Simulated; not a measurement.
Records of electronic-structure calculations.

1T-VSeTe monolayer in a perpendicular field. The cell holds 3 atoms: 1 Te, 1 V and 1 Se. Cell: a = 3.440 Å, b = 3.440 Å, c = 21.303 Å, α = 90.0°, β = 90.0°, γ = 120.0°. Vacuum lies along c. The calculation used plane-wave DFT, PBE-D4, built-in PAW (and 3 further levels or steps), with cutoff 420 eV, 18×18×1 k-mesh, smearing width 0.02585 eV, collinear spin, 1 layers, stack 1T-VSeTe monolayer, PAW set soft 2, starting moments -0.05 0.8 -0.02 μB in one of its runs. The gap without field is none and the work function, upper face is 4.96 eV. The step between the vacuum levels is 0.557 eV, the equivalent conductor thickness, atoms held is 5.79 Å and the equivalent conductor thickness, atoms relaxed is 5.80 Å. It took 11 runs, 5.5 min in all on 4 threads of Intel Xeon Platinum 8488C (Sapphire Rapids), shared host (the runs of this entry). The induced dipole equals that of a perfect conductor 5.79 Å thick, while the outer atoms lie 3.30 Å apart. The two faces differ: the vacuum level above lies 0.56 eV higher than the one below. The run is spin-polarised, with a total moment of 0.86 μB a cell (absolute 1.12). The program's warnings: xc potential rough in thin density. There is no gap over 0.03 eV, with or without the field. For an open d or f shell that can be the fault of a semilocal functional without a Hubbard term. Spin-orbit coupling is left out, which matters for the bands of elements this heavy.

```xyz
3
Lattice="3.4401 0.0000 0.0000 -1.7201 2.9792 0.0000 0.0000 0.0000 21.3029" Properties=species:S:1:pos:R:3
Te    1.7201    0.9931    9.0000
V     0.0000    0.0000   10.8337
Se    0.0000    1.9862   12.3029
```

[Logs are printed without paths, hosts, clocks, repeated set-up lines and the standing remarks that a program may print on its own settings, such as how far it seeks lower states.]

[Hosts, paths, dates, database ids (printed as entryN), source tags and the programs' standing remarks are cut or masked in the printed files.]

[Maps of the electrostatic potential energy from the program leave out the sawtooth potential of an applied field or a dipole correction, so their vacuum need not be flat; planar profiles and work functions include it.]
